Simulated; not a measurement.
## Nb(100): dipole of the cell against applied field, fitted and tested on a withheld row

System: Nb(100), 9 Nb in the cell. Cell as run: a = 3.300, b = 3.300, c = 31.200 Å, angles 90.0, 90.0, 90.0°, 9 atoms. From the study “How Nb(100) screens a field”.

Method: plane-wave DFT, r2SCAN, built-in PAW; screening of a field by a metal slab. The program's warnings: vacuum below Fermi and xc potential rough in thin density. The atoms are held at bulk positions with the tabulated experimental lattice constant.

Computed values, one withheld:

```tsv
applied field (V/Å)	dipole of the cell (e·Å)
-0.2	?
-0.1	-0.1088
-0.05	-0.0544
0	0.0000
0.05	0.0544
0.1	0.1088
0.2	0.2177
0.4	0.4357
```

Q: Choose a law, fit it, and give the withheld dipole of the cell (applied field = -0.2 V/Å).

**Law.** In a weak field the induced dipole is proportional to the field, so the points should lie on a straight line whose intercept is the permanent dipole. In symbols, p = c0 + c1 F, with dipole of the cell in e·Å.

**Fit.** Least squares on 7 rows: the means are 0.0857143 for F and 0.0933429 for the value; the sums about the means are Sxx = 0.173571 and Sxy = 0.189014. So c1 = Sxy/Sxx = 1.08897 and c0 = 0.0933429 − c1 × 0.0857143 = 2.4691e-6.

```tsv
applied field (V/Å)	computed	fit	computed − fit
-0.1	-0.1088	-0.10889	0.00009
-0.05	-0.0544	-0.05445	0.00005
0	0.0000	0.00000	0.00000
0.05	0.0544	0.05445	-0.00005
0.1	0.1088	0.10890	-0.00010
0.2	0.2177	0.21780	-0.00010
0.4	0.4357	0.43559	0.00011
```

The slope, 1.09 e Å²/V, is the response of the cell; times 14.40 eV Å it is a polarisability volume α of 15.7 Å³. Over the cell's area of 10.89 Å², 4πα/A = 18.1 Å, which in a slab model is d (1 − 1/ε).

**Prediction.** At applied field = -0.2 V/Å the law predicts -0.21779 e·Å. The computed value is -0.2177 e·Å, 0.00009 above the prediction (under 0.1 % of it). The row lies beyond the fitted rows, so this is an extrapolation. The miss is about equal to the rms residual of the fit, 0.00008.

Wall times in the study that this comes from, which may hold more runs than are used here (SCF, r2SCAN, Nb, 9 atoms, k-mesh 16×16×1, cutoff 500 eV): 8 runs, 49 to 80 s each, on 4 threads of Intel Xeon Platinum 8488C (Sapphire Rapids), shared host.

[Logs are printed without paths, hosts, clocks, repeated set-up lines and the standing remarks that a program may print on its own settings, such as how far it seeks lower states.]

[Hosts, paths, dates, database ids (printed as entryN), source tags and the programs' standing remarks are cut or masked in the printed files.]

[Maps of the electrostatic potential energy from the program leave out the sawtooth potential of an applied field or a dipole correction, so their vacuum need not be flat; planar profiles and work functions include it.]
